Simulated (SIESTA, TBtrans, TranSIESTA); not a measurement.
# 2 layers of CaO(001) between Ta(100) leads: electron transport, part 2 of 3

Aim: the current through 2 layers of CaO(001) between Ta(100) leads as the bias grows, with the potential solved under bias. The current runs along the third cell vector; the first and last atoms are layers of the leads.

SIESTA 5.4.2, TranSIESTA 5.4.2 and TBtrans 5.4.2; PBEsol, numerical atomic orbitals (DZP), PseudoDojo norm-conserving files converted to PSML; Green functions with half-infinite leads (the session's first sound run).

So far. Step 2 (One principal layer of the lead): SIESTA lists orbital radii in bohr. The longest on the lead's atoms, 6.74 bohr, is 3.56 Å, so two such orbitals overlap up to 7.13 Å; the nearest atoms of layers two apart are 8.63 Å apart. The projectors of the pseudopotentials let the Hamiltonian reach a little farther than the overlap.

## 3. The junction at zero bias

This step: PBEsol, numerical atomic orbitals (DZP), PseudoDojo norm-conserving files converted to PSML; open system by non-equilibrium Green functions (TranSIESTA 5.4.2).

Now the junction itself. A periodic cycle gives a start, then the density is found from Green functions with open boundaries, summed on a complex contour that starts below the deepest valence shell.

Contents of DEV.fdf:

```
SystemLabel DEV
NumberOfAtoms 16
NumberOfSpecies 3
%block ChemicalSpeciesLabel
  1 73 Ta
  2 8 O
  3 20 Ca
%endblock ChemicalSpeciesLabel
LatticeConstant 1.0 Ang
%block LatticeVectors
  3.320000 0.000000 0.000000
  0.000000 3.320000 0.000000
  0.000000 0.000000 25.100000
%endblock LatticeVectors
AtomicCoordinatesFormat Ang
%block AtomicCoordinatesAndAtomicSpecies
  0.000000 0.000000 0.830000 1
  1.660000 1.660000 2.490000 1
  0.000000 0.000000 4.150000 1
  1.660000 1.660000 5.810000 1
  0.000000 0.000000 7.470000 1
  1.660000 1.660000 9.130000 1
  1.660000 1.660000 11.330000 2
  0.000000 0.000000 11.330000 3
  0.000000 0.000000 13.770000 2
  1.660000 1.660000 13.770000 3
  0.000000 0.000000 15.970000 1
  1.660000 1.660000 17.630000 1
  0.000000 0.000000 19.290000 1
  1.660000 1.660000 20.950000 1
  0.000000 0.000000 22.610000 1
  1.660000 1.660000 24.270000 1
%endblock AtomicCoordinatesAndAtomicSpecies
XC.Functional GGA
XC.Authors PBEsol
PAO.BasisSize DZP
PAO.EnergyShift 0.01 Ry
PAO.SplitNorm 0.15
Mesh.Cutoff 300 Ry
ElectronicTemperature 300 K
Spin non-polarized
MaxSCFIterations 200
SCF.MustConverge true
SCF.DM.Tolerance 0.002
SCF.H.Tolerance 0.03 eV
TS.SCF.DM.Tolerance 0.0001
TS.SCF.H.Tolerance 2.205e-04 Ry
SCF.Mixer.Method Pulay
SCF.Mixer.Weight 0.05
SCF.Mixer.History 10
WriteMullikenPop 1
%block kgrid.MonkhorstPack
  8 0 0 0.0
  0 8 0 0.0
  0 0 2 0.0
%endblock kgrid.MonkhorstPack
%block TS.Elecs
  Left
  Right
%endblock TS.Elecs
%block TS.Elec.Left
  HS ELEC.TSHS
  DM-init bulk
  chemical-potential Left
  semi-inf-direction -A3
  electrode-position 1
  bulk true
  Eta 0.0001 eV
  Out-of-core true
  tbt.Out-of-core false
%endblock TS.Elec.Left
%block TS.Elec.Right
  HS ELEC.TSHS
  DM-init bulk
  chemical-potential Right
  semi-inf-direction +A3
  electrode-position end -1
  bulk true
  Eta 0.0001 eV
  Out-of-core true
  tbt.Out-of-core false
%endblock TS.Elec.Right
%block TS.ChemPots
  Left
  Right
%endblock TS.ChemPots
%block TS.ChemPot.Left
  mu V/2
  contour.eq
    begin
      C-Left
      T-Left
    end
%endblock TS.ChemPot.Left
%block TS.Contour.C-Left
  part circle
  from -90.0 eV + V/2 to -10 kT + V/2
  points 40
  method g-legendre
%endblock TS.Contour.C-Left
%block TS.Contour.T-Left
  part tail
  from prev to inf
  points 10
  method g-fermi
%endblock TS.Contour.T-Left
%block TS.ChemPot.Right
  mu -V/2
  contour.eq
    begin
      C-Right
      T-Right
    end
%endblock TS.ChemPot.Right
%block TS.Contour.C-Right
  part circle
  from -90.0 eV - V/2 to -10 kT - V/2
  points 40
  method g-legendre
%endblock TS.Contour.C-Right
%block TS.Contour.T-Right
  part tail
  from prev to inf
  points 10
  method g-fermi
%endblock TS.Contour.T-Right
TS.Elecs.Neglect.Principal true
TS.Contours.Eq.Pole 2.5 eV
%block TS.Contours.nEq
  neq
%endblock TS.Contours.nEq
%block TS.Contour.nEq.neq
  part line
  from -|V|/2 - 5 kT to |V|/2 + 5 kT
  delta 0.02 eV
  method mid-rule
%endblock TS.Contour.nEq.neq
Diag.ParallelOverK true
SaveElectrostaticPotential true
DM.UseSaveDM true
SolutionMethod transiesta
TS.Voltage 0 eV
TS.SCF.dQ.Converge false
TS.Contours.nEq.Eta 0.005 eV
```

The run is started by

```console
$ OMP_NUM_THREADS=1 mpirun -n 4 siesta DEV.fdf > main.scf0.out
```

What it wrote:

```text
[set-up: chosen lines alone; mixer, timer, moment and ruler lines and repeats of a warning are left out throughout]
                           *  WELCOME TO SIESTA  *
reinit: Reading from file DEV.fdf
reinit: System Label: DEV
Semicore shell(s) with  8 electrons included in the valence for Ta
Semicore shell(s) with  8 electrons included in the valence for Ca
# WARNING: This information might be incomplete!
siesta: System type = bulk
initatomlists: Number of atoms, orbitals, and projectors:     16   272   446
redata: Spin configuration                          = none
redata: Mesh Cutoff                                 =   300.0000 Ry
redata: Max. number of SCF Iter                     =      200
Total number of electrons:   188.000000
siesta: k-grid: Number of k-points = 77
Electrode: Left has very few k-points in the semi-infinite direction, at least 20 is recommended.
ts: Voltage                                         =    0.0000 Volts
ts: Electronic temperature                          =  300.000000 K
ts: Solution method                                 =    BTD
ts:           >> Electrodes <<
ts: >> Left
ts:   Semi-infinite direction for electrode         = negative wrt. E3
ts:   Chemical shift                                =    0.000000 eV
ts:   Electronic temperature                        =  300.000000 K
ts:   Bulk H, S in electrode region                 =    T
ts: >> Right
ts:   Semi-infinite direction for electrode         = positive wrt. E3
ts:   Chemical shift                                =    0.000000 eV
ts:   Electronic temperature                        =  300.000000 K
ts:   Bulk H, S in electrode region                 =    T
ts:            >> Residual contour <<
ts:    Number of poles                              =   16
ts:          >> Equilibrium contour <<
 Left principal cell is perfect!
 Right principal cell is perfect!
Attempting to read DM, EDM from TSDE file... Failed...
Attempting to read DM from file... Failed...
transiesta: Initialization run using siesta
InitMesh: MESH = 36 x 36 x 270 = 349920
InitMesh: Mesh cutoff (required, used) =   300.000   319.803 Ry
[...]
iscf     Eharris(eV)        E_KS(eV)     FreeEng(eV)     dDmax    Ef(eV) dHmax(eV)
   scf:    1   -24150.352937   -24212.943601   -24212.972638  1.390484 -2.864549 50.141466
   scf:    2   -21960.911271   -23537.371171   -23537.423758  1.326605 -3.883359331.764205
   scf:    3   -24265.146912   -24231.059115   -24231.096784  1.129939 -3.014965 17.850711
   scf:    4   -24236.115809   -24233.688233   -24233.726032  0.036942 -3.066842 13.015306
   scf:    5   -24242.683810   -24238.987010   -24239.019528  0.113735 -3.241651  5.459281
   scf:    6   -24227.706924   -24236.550386   -24236.582168  0.146609 -3.351019 26.322096
   scf:    7   -24239.566354   -24241.280250   -24241.319121  0.118615 -3.520068  4.950024
   scf:    8   -24204.719135   -24230.535353   -24230.569768  0.158284 -3.590890 39.140930
   scf:    9   -24243.073141   -24241.986755   -24242.023543  0.131774 -3.718539  2.528215
   scf:   10   -24241.992165   -24241.990715   -24242.027495  0.002053 -3.720375  2.415502
   scf:   11   -24241.795080   -24241.918291   -24241.955163  0.022308 -3.735872  3.729067
   scf:   12   -24241.998174   -24242.028194   -24242.064827  0.016497 -3.740483  0.504149
   scf:   13   -24242.035910   -24242.032636   -24242.069336  0.004181 -3.743116  0.329430
   scf:   14   -24241.973886   -24242.018338   -24242.055328  0.006830 -3.741772  1.114123
   scf:   15   -24242.010563   -24242.032215   -24242.069018  0.005387 -3.752557  0.554109
   scf:   16   -24242.035423   -24242.035932   -24242.072856  0.001376 -3.748377  0.127424
   scf:   17   -24242.036089   -24242.036086   -24242.073088  0.001981 -3.752495  0.063122
   scf:   18   -24242.034800   -24242.035732   -24242.072860  0.001096 -3.752166  0.239175
   scf:   19   -24242.036108   -24242.036083   -24242.073227  0.001088 -3.753012  0.027413
SCF Convergence by DM+H criterion
max |DM_out - DM_in|         :     0.0010878201
max |H_out - H_in|      (eV) :     0.0274127644
SCF cycle converged after 19 iterations
[...]
*  WELCOME TO TRANSIESTA  *
[...]
transiesta: Initializing bulk DM in electrodes.
[...]
transiesta: Charge distribution, target =    188.00000
Total charge                  [Q]  :    187.98118
Device                        [D]  :     82.00805
Left                          [E1] :    50.00764
Left                 / device [C1] :     1.98274
Right                         [E2] :    50.00764
Right                / device [C2] :     1.98274
Other                         [O]  :      1.99236
Excess charge                [dQ]  : -1.88243E-02
ts-q:         D        E1        C1        E2        C2         dQ
ts-q:    82.397    50.008     2.162    50.008     2.162  0.728E+00
[...]
iscf     Eharris(eV)        E_KS(eV)     FreeEng(eV)     dDmax    Ef(eV) dHmax(eV)
ts-scf:    1   -28934.089758   -28928.707778   -28928.707778  0.196773 -3.753012  6.747625
ts-q:  1237.223    50.008 -1158.387    50.008 -1159.129 -0.117E+04
ts-scf:    2 19155502.822265  3845641.011675  3845641.011675563.289521 -3.753012**********
[... further lines left out ...]
ts-q:    81.992    50.008     1.987    50.008     1.987 -0.260E-01
ts-scf:   23   -28919.546478   -28920.494879   -28920.494879  0.022833 -3.753012  0.298741
ts-q:    82.012    50.008     1.993    50.008     1.993  0.564E-02
ts-scf:   24   -28921.278778   -28920.885252   -28920.885252  0.007587 -3.753012  0.041441
ts-q:    82.011    50.008     1.991    50.008     1.990  0.360E-03
ts-scf:   25   -28920.729940   -28920.808189   -28920.808189  0.001125 -3.753012  0.049873
ts-q:    82.011    50.008     1.988    50.008     1.989 -0.367E-02
ts-scf:   26   -28920.790681   -28920.799976   -28920.799976  0.002682 -3.753012  0.113939
ts-q:    82.022    50.008     1.991    50.008     1.991  0.115E-01
ts-scf:   27   -28921.214601   -28921.006467   -28921.006467  0.004430 -3.753012  0.091832
ts-q:    82.009    50.008     1.988    50.008     1.987 -0.854E-02
ts-scf:   28   -28920.541310   -28920.776965   -28920.776965  0.004766 -3.753012  0.115389
ts-q:    82.017    50.008     1.990    50.008     1.990  0.418E-02
ts-scf:   29   -28921.096013   -28920.935486   -28920.935486  0.003219 -3.753012  0.013748
ts-q:    82.016    50.008     1.990    50.008     1.990  0.336E-02
ts-scf:   30   -28920.892896   -28920.914272   -28920.914272  0.000160 -3.753012  0.006559
ts-q:    82.017    50.008     1.990    50.008     1.990  0.332E-02
ts-scf:   31   -28920.875366   -28920.894823   -28920.894823  0.000249 -3.753012  0.006758
ts-q:    82.016    50.008     1.990    50.008     1.990  0.279E-02
ts-scf:   32   -28920.869107   -28920.882018   -28920.882018  0.000214 -3.753012  0.003289
ts-q:    82.016    50.008     1.990    50.008     1.990  0.280E-02
ts-scf:   33   -28920.872535   -28920.877276   -28920.877276  0.000149 -3.753012  0.003252
ts-q:    82.016    50.008     1.990    50.008     1.990  0.283E-02
ts-scf:   34   -28920.888597   -28920.882933   -28920.882933  0.000056 -3.753012  0.001659
SCF Convergence by DM+H criterion
max |DM_out - DM_in|         :     0.0000564371
max |H_out - H_in|      (eV) :     0.0016592641
     Q(TS) - Q(dev)          :     0.0028333040
SCF cycle converged after 34 iterations
[...]
siesta: E_KS(eV) =           -24242.1071
[...]
Max    2.518247    constrained
[...]
Max    2.518247    constrained
[...]
transiesta: Charge distribution, target =    188.00000
Total charge                  [Q]  :    188.00283
Device                        [D]  :     82.01585
Left                          [E1] :    50.00764
Left                 / device [C1] :     1.98967
Right                         [E2] :    50.00764
Right                / device [C2] :     1.98967
Other                         [O]  :      1.99236
Excess charge                [dQ]  :  2.83330E-03
[...]
siesta: Final energy (eV):
siesta:  Band Struct. =   -5508.149725
siesta:       Kinetic =    6902.817559
siesta:       Hartree =    3613.864378
siesta:         Edftu =       0.000000
siesta:       Eso     =       0.000000
siesta:    Ext. field =       0.000000
siesta:         Exch. =   -5011.826334
siesta:         Corr. =    -402.798292
siesta:     Bulk bias =       0.000000
siesta:   Exch.-corr. =   -5414.624626
siesta:  Ion-electron =  -15688.269100
siesta:       Ion-ion =  -13655.895320
siesta:       Ekinion =       0.000000
siesta: D3 dispersion =       0.000000
siesta:         Total =  -24242.107108
ts:         E-dN  =       0.000000
ts:     Band Stru =   -2370.407265
ts:       Kinetic =    3206.083323
ts:      Ion-elec =  -16670.310688
ts:         Total =  -28920.882933
siesta:         Fermi =      -3.753012
siesta: Atomic forces (eV/Ang):
siesta:      1   -0.000000   -0.000000    0.001655
siesta:      2    0.000000   -0.000000    0.011537
siesta:      3   -0.000001    0.000006   -0.041441
siesta:      4    0.000001   -0.000008    0.618047
siesta:      5    0.000000    0.000001    0.724223
siesta:      6    0.000000    0.000001   -2.518247
siesta:      7   -0.000000   -0.000001    0.751309
siesta:      8   -0.000000   -0.000000   -0.590670
siesta:      9   -0.000000   -0.000001   -0.751363
siesta:     10   -0.000000   -0.000000    0.590730
siesta:     11    0.000000    0.000001    2.518164
siesta:     12    0.000000    0.000001   -0.724176
siesta:     13    0.000001   -0.000008   -0.618144
siesta:     14   -0.000001    0.000007    0.041489
siesta:     15    0.000000   -0.000000   -0.011500
siesta:     16   -0.000000   -0.000000   -0.001613
siesta: ----------------------------------------
siesta:    Tot   -0.000000    0.000000    0.000000
[...]
WARNING: BASIS_ENTHALPY and BASIS_HARRIS_ENTHALPY files are deprecated. They will be removed in future releases.
[...]
Mulliken Atomic Populations:
Atom #   charge [q] valence [e]  Species
     1     0.000000   13.000000  Ta
     2    -0.000016   13.000016  Ta
     3    -0.002462   13.002462  Ta
     4     0.003824   12.996176  Ta
     5     0.078763   12.921237  Ta
     6    -0.128854   13.128854  Ta
     7    -0.874484    6.874484  O
     8     0.921815    9.078185  Ca
     9    -0.874484    6.874484  O
    10     0.921815    9.078185  Ca
    11    -0.128856   13.128856  Ta
    12     0.078760   12.921240  Ta
    13     0.003825   12.996175  Ta
    14    -0.002464   13.002464  Ta
    15    -0.000016   13.000016  Ta
    16    -0.000000   13.000000  Ta
--------------------
 Total    -0.002833
[...]
Job completed
Job completed
```

It took 7.6 min on 4 MPI ranks of Intel Xeon Platinum 8259CL at 2.50GHz (Skylake/Cascade Lake), shared host; peak memory 1.1 GiB.

This step gave:

* orbitals: 272
* excess charge of the open region: 0.00283 e

The open region is not held to a fixed charge; it ends 0.0028 electron over neutrality, which is small. The largest force on an atom between the electrode layers and over 3 Å from them is 2.5 eV/Å, so this geometry lies well off its minimum at this level.

[end of part 2 of 3]

[Logs are printed without paths, hosts, clocks, repeated set-up lines and the standing remarks that a program may print on its own settings, such as how far it seeks lower states.]

[Hosts, paths, dates, database ids (printed as entryN), source tags and the programs' standing remarks are cut or masked in the printed files.]

[The hand estimate by Mott's formula is printed only where it lies within 25 % of the full integral.]
